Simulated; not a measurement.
# Changing one interface of Pb/SnS2/Pb, part 6 of 7

The clean Pb/SnS2/Pb junction against two with a changed interface. Both electrodes are Pb fcc(111); the barrier is SnS2 1T layers (two layers in the relaxed core). In the first transport cell, after relaxation, the nearest pair of electrode and barrier is Pb–S at 3.54 Å, at a slant, too long for a bond, at the lower face and Pb–S at 3.54 Å, at a slant, too long for a bond, at the upper one. A gap without bonds adds to the barrier. Added layers are forced onto the same net, whatever their own spacing. All share a net of side 3.68 Å, which strains the lower electrode by +3.5 % and the barrier by +0.0 %, against typed lattice constants near PBE's. The first steps treat the bulk electrodes alone.

PBE+D3(BJ) DFT, plane waves, PAW files (the session's first sound run).

So far, transmission at the Fermi level (a spin, zone mean): step 4 (the open system: T(E), inserted clean, atomic planes in the barrier 6) 0.143; step 5 (conductance on a fine mesh, inserted clean, atomic planes in the barrier 6) 0.109; step 7 (transmission over a wide range of energy, inserted 1 monolayer of Cu at the …) 0.115; step 8 (conductance, inserted 1 monolayer of Cu at the left face, gap between the …) 0.104.

## 9. Relaxation, 15 atoms, inserted 1 monolayer of Zn at the left face

This step: PBE+D3(BJ) DFT, plane waves, PAW files.

System of this step: Pb/1 monolayer of Zn/SnS2/Pb. The cell holds 15 atoms: 8 Pb, 1 Zn, 4 S and 2 Sn. Its edges and angles: a = 3.680 Å, b = 3.680 Å, c = 49.376 Å, α = 90.0°, β = 90.0°, γ = 120.0°. Vacuum lies along c.

The new interface needs a relaxation of its own, since bond lengths at the faces set the dipole and the overlap. A short slab in vacuum serves: only the barrier and the layers next to it are taken over, and later cells can add or drop layers in the barrier's middle. The dipole correction removes the field that unlike faces would set up across the vacuum. Dispersion is added because the sheets are held by van der Waals forces.

Contents of input.yaml:

```yaml
crystal:
  lattice:
    - [3.68, 0.0, 0.0]
    - [-1.84, 3.1869734859, 0.0]
    - [0.0, 0.0, 49.3760448911]
  atoms:
    - { symbol: Pb, position: [0.0, 0.0, 0.1620218877] }
    - { symbol: Pb, position: [0.33333333, 0.66666667, 0.2194105863] }
    - { symbol: Pb, position: [0.66666667, 0.33333333, 0.2767992849] }
    - { symbol: Pb, position: [0.0, 0.0, 0.3341879836] }
    - { symbol: Zn, position: [0.33333333, 0.66666667, 0.3689069073] }
    - { symbol: S, position: [0.33333333, 0.66666667, 0.4276398415] }
    - { symbol: Sn, position: [0.0, 0.0, 0.4576138908] }
    - { symbol: S, position: [0.66666667, 0.33333333, 0.48758794] }
    - { symbol: S, position: [0.33333333, 0.66666667, 0.5471309837] }
    - { symbol: Sn, position: [0.0, 0.0, 0.5771050329] }
    - { symbol: S, position: [0.66666667, 0.33333333, 0.6070790822] }
    - { symbol: Pb, position: [0.0, 0.0, 0.6658120164] }
    - { symbol: Pb, position: [0.33333333, 0.66666667, 0.7232007151] }
    - { symbol: Pb, position: [0.66666667, 0.33333333, 0.7805894137] }
    - { symbol: Pb, position: [0.0, 0.0, 0.8379781123] }
kpoints:
  mp_grid: { grid: [8, 8, 1] }
scf:
  occupations: { method: fermi_dirac, width: 0.1 }
  max_iter: 150
hamiltonian:
  xc: pbe
  dispersion: d3bj
efield:
  axis: 3
  dipole_correction: true
relax:
  f_tol: 0.04
  max_steps: 60
output:
  forces: true
```

Launch:

```bash
dft run input.yaml --threads 4 --pin off --max-ram 12288MiB --backend cpu --events-out ev --progress --plain --runs-dir out
```

Numbers of over 12 decimals in the logs are rounded to 6 here.

The log of the run:

```text
[...]
Crystal: 15 atoms, lattice volume = 579.085 Å³
Basis set: ecut = 420 eV, 11349 PW (Γ), exchange–correlation on 50×50×720 points (8 copies of the dense FFT grid, shifted against one another)
Bands: 106, of which v1, the nominal top of the filled ones, is band 88 counted from 1 (87 counted from 0)
Symmetry: 6 space group operations
[...]
- { symbol: S, position: [0.666667, 0.333333, 0.486078] }
    - { symbol: S, position: [0.333333, 0.666667, 0.543631] }
[...]
- { symbol: S, position: [0.666667, 0.333333, 0.604710] }
    - { symbol: Pb, position: [-4.237489667481697e-17, -1.7270135943209e-17, 0.661663] }
    - { symbol: Pb, position: [0.333333, 0.666667, 0.719885] }
    - { symbol: Pb, position: [0.666667, 0.333333, 0.775780] }
[...]
[key lines of the parts left out:]
SCF converged after 3 iterations
Free energy (F): -114233.323852 eV
Fermi energy:    5.606430 eV
Dipole field:    D = -0.007097 V/Å  (p = -0.022711 e·Å, saw-weighted, corrected)
Work function:   Φ+ = 3.9247 eV   Φ− = 3.5744 eV
```

Run time: 94 s. Hardware: 4 threads of Arm Neoverse V2, shared host; peak memory 1.7 GiB; 6.1 min of CPU time.

Relaxation path:

```
step  energy less that of the first step (eV)  largest force component (eV/Å)
   1                                   0.0000                          1.4092
   2                                  -0.3777                          0.8617
   3                                  -0.5244                          0.2468
   4                                  -0.5527                          0.1067
   5                                  -0.5605                          0.0796
   6                                  -0.5618                          0.0653
   7                                  -0.5623                          0.0605
   8                                  -0.5629                          0.0096
   9                                  -0.5629                          0.0096
```

Forces are held to the 6 operations that the run works with; a distortion that breaks them can't arise in this run.

The atoms that moved most (Å):

```
atom     dx     dy      dz  length
 Zn5  0.000  0.000   0.456   0.456
 Pb1  0.000  0.000   0.455   0.455
 Pb2  0.000  0.000   0.335   0.335
Pb15  0.000  0.000  -0.326   0.326
 Pb3  0.000  0.000   0.263   0.263
Pb14  0.000  0.000  -0.237   0.237
 Pb4  0.000  0.000   0.213   0.213
Pb12  0.000  0.000  -0.205   0.205
```

The largest force component on a free atom ends at 0.0096 eV/Å. At one or more of this run's solves the program warned of density in the dipole ramp over its bound, where dipole, forces and levels can be off.

## 10. Transmission over a wide range of energy, inserted 1 monolayer of Zn at the left face, gap between the electrodes 15.96 Å

This step: PBE DFT, plane waves, PAW files; ballistic transmission by layer matching between semi-infinite leads.

System of this step: Pb/1 monolayer of Zn/SnS2/Pb. The cell holds 23 atoms: 16 Pb, 1 Zn, 4 S and 2 Sn. Cell: a = 3.680 Å, b = 3.680 Å, c = 68.564 Å, α = 90.0°, β = 90.0°, γ = 120.0°. Regions: left electrode, 8 atoms (8 Pb); barrier, 7 atoms (1 Zn, 4 S and 2 Sn); right electrode, 8 atoms (8 Pb). Vacuum lies along c.

A wide window again for the changed junction, to set beside the clean one.

Contents of input.yaml:

```yaml
crystal:
  lattice:
    - [3.68, 0.0, 0.0]
    - [-1.84, 3.1869734859, 0.0]
    - [0.0, 0.0, 68.5635489254]
  atoms:
    - { symbol: Pb, position: [0.66666667, 0.33333333, 0.1020950652] }
    - { symbol: Pb, position: [0.0, 0.0, 0.1421413671] }
    - { symbol: Pb, position: [0.33333333, 0.66666667, 0.1821876689] }
    - { symbol: Pb, position: [0.66666667, 0.33333333, 0.2222339707] }
    - { symbol: Pb, position: [0.0, 0.0, 0.2622802725] }
    - { symbol: Pb, position: [0.33333333, 0.66666667, 0.3023265744] }
    - { symbol: Pb, position: [0.66666667, 0.33333333, 0.3423728762] }
    - { symbol: Pb, position: [0.0, 0.0, 0.3829707521] }
    - { symbol: Zn, position: [0.33333333, 0.66666667, 0.4115184601] }
    - { symbol: S, position: [0.33333333, 0.66666667, 0.4444409735] }
    - { symbol: Sn, position: [0.0, 0.0, 0.4679545024] }
    - { symbol: S, position: [0.66666667, 0.33333333, 0.4892504431] }
    - { symbol: S, position: [0.33333333, 0.66666667, 0.5306972444] }
    - { symbol: Sn, position: [0.0, 0.0, 0.5521340053] }
    - { symbol: S, position: [0.66666667, 0.33333333, 0.5746834671] }
    - { symbol: Pb, position: [0.0, 0.0, 0.615697946] }
    - { symbol: Pb, position: [0.33333333, 0.66666667, 0.6576271238] }
    - { symbol: Pb, position: [0.66666667, 0.33333333, 0.6976734256] }
    - { symbol: Pb, position: [0.0, 0.0, 0.7377197275] }
    - { symbol: Pb, position: [0.33333333, 0.66666667, 0.7777660293] }
    - { symbol: Pb, position: [0.66666667, 0.33333333, 0.8178123311] }
    - { symbol: Pb, position: [0.0, 0.0, 0.8578586329] }
    - { symbol: Pb, position: [0.33333333, 0.66666667, 0.8979049348] }
kpoints:
  mp_grid: { grid: [8, 8, 1] }
scf:
  occupations: { method: fermi_dirac, width: 0.1 }
  max_iter: 150
hamiltonian:
  xc: pbe
output:
  transmission:
    kmesh: [12, 12]
    e_range: [-2.5, 2.5]
    de: 0.1
    leads: [[3, 4], [19, 20]]
  dos: { projected: true, e_range: [-6, 5], de: 0.05 }
  write_potential: true
  write_density: true
  volumetric_format: npy
```

The log of the run:

```text
[...]
Crystal: 23 atoms, lattice volume = 804.118 Å³
Basis set: ecut = 420 eV, 15721 PW (Γ)
Bands: 173, of which v1, the nominal top of the filled ones, is band 144 counted from 1 (143 counted from 0)
Symmetry: 6 space group operations
[...]
k-points: 10 of 64 (time reversal used)
[...]
--- Transmission ---
  basis      : 109 plane waves across, 61 finite elements along
  points     : 19, standing for a mesh of 12 x 12
[...]
channels       : 1.381944e0 a spin
[...]
slowest decay  : 0.0905 /Å at (0.5000, 0.0000)
[...]
channels       : 1.381944e0 a spin
[...]
slowest decay  : 0.0940 /Å at (0.5000, 0.0000)
  junction   : crystal 0 to crystal 1, 15.91 to 51.26 Å
    transmission   : 1.426719e-1 a spin
[...]
[key lines of the parts left out:]
SCF converged after 8 iterations
Free energy (F): -209479.504357 eV
Fermi energy:    7.435673 eV
```

Elapsed: 2.1 min, on 4 threads; peak memory 3.5 GiB.

At the Fermi level the transmission is 0.14, as a zone mean for one spin on this coarse mesh. In the worse lead the potential repeats within 36 meV, which the program flags as too much for a lead, so G carries that doubt.

## 11. Conductance, inserted 1 monolayer of Zn at the left face, gap between the electrodes 15.96 Å

The conductance of the changed junction, on the mesh and energies of the first conductance run.

Changes to input.yaml since step 10:

```diff
@@ -38,9 +38,5 @@
   transmission:
-    kmesh: [12, 12]
-    e_range: [-2.5, 2.5]
-    de: 0.1
+    kmesh: [24, 24]
+    e_range: [-0.26, 0.27]
+    de: 0.0375
     leads: [[3, 4], [19, 20]]
-  dos: { projected: true, e_range: [-6, 5], de: 0.05 }
-  write_potential: true
-  write_density: true
-  volumetric_format: npy
```

The log of the run:

```text
[...]
Crystal: 23 atoms, lattice volume = 804.118 Å³
Basis set: ecut = 420 eV, 15721 PW (Γ)
Bands: 173, of which v1, the nominal top of the filled ones, is band 144 counted from 1 (143 counted from 0)
Symmetry: 6 space group operations
[...]
k-points: 10 of 64 (time reversal used)
[...]
channels       : 1.345486e0 a spin
[...]
slowest decay  : 0.0432 /Å at (0.4583, 0.0417)
[...]
filled         : 20.2 meV over the level at which it is neutral
    channels       : 1.366319e0 a spin
[...]
slowest decay  : 0.0519 /Å at (0.4583, 0.0417)
  junction   : crystal 0 to crystal 1, 15.91 to 51.26 Å
    transmission   : 1.046110e-1 a spin
[...]
resistance     : 1.3281e-2 Ω µm² beyond half of each lead's own
[key lines of the parts left out:]
SCF converged after 8 iterations
Free energy (F): -209479.504357 eV
Fermi energy:    7.435673 eV
```

The job ended after 2.5 min (4 threads; peak memory 3.2 GiB).

One spin. Transmission, zone mean against energy, zero at the Fermi level:

```
energy (eV)  transmission, zone mean
     -0.260                   0.0306
     -0.223                   0.0383
     -0.185                   0.0480
     -0.147                   0.0598
     -0.110                   0.0746
     -0.072                   0.0902
     -0.035                    0.102
      0.003                    0.105
      0.040                    0.117
      0.077                    0.121
      0.115                    0.138
      0.152                    0.150
      0.190                    0.152
      0.228                    0.136
      0.265                    0.134
```

G = 6.9e13 S/m² (1/G = 0.0144 Ω µm²), 1.0 times the clean junction, a change inside the error estimates. The largest error estimate is 50 %, from the leads' potential steps. In the worse lead the potential repeats within 36 meV, which the program flags as too much for a lead, so G carries that doubt.

## 12. The runs side by side

This step: Conductance with and without an inserted layer.

No new run: the results side by side.

Ladder, by row:

```
                             level        run  G (S/m²)  resistance beyond half of each lead's own (Ω µm²)  core seconds
                             clean  converged   6.65e13                                            0.01393         465.9
1 monolayer of Cu at the left face  converged   6.84e13                                            0.01352         552.5
1 monolayer of Zn at the left face  converged   6.95e13                                            0.01328         552.9
```

(Continued in part 7 of 7.)

[Logs are printed without paths, hosts, clocks, repeated set-up lines and the standing remarks that a program may print on its own settings, such as how far it seeks lower states.]

[Hosts, paths, dates, database ids (printed as entryN), source tags and the programs' standing remarks are cut or masked in the printed files.]
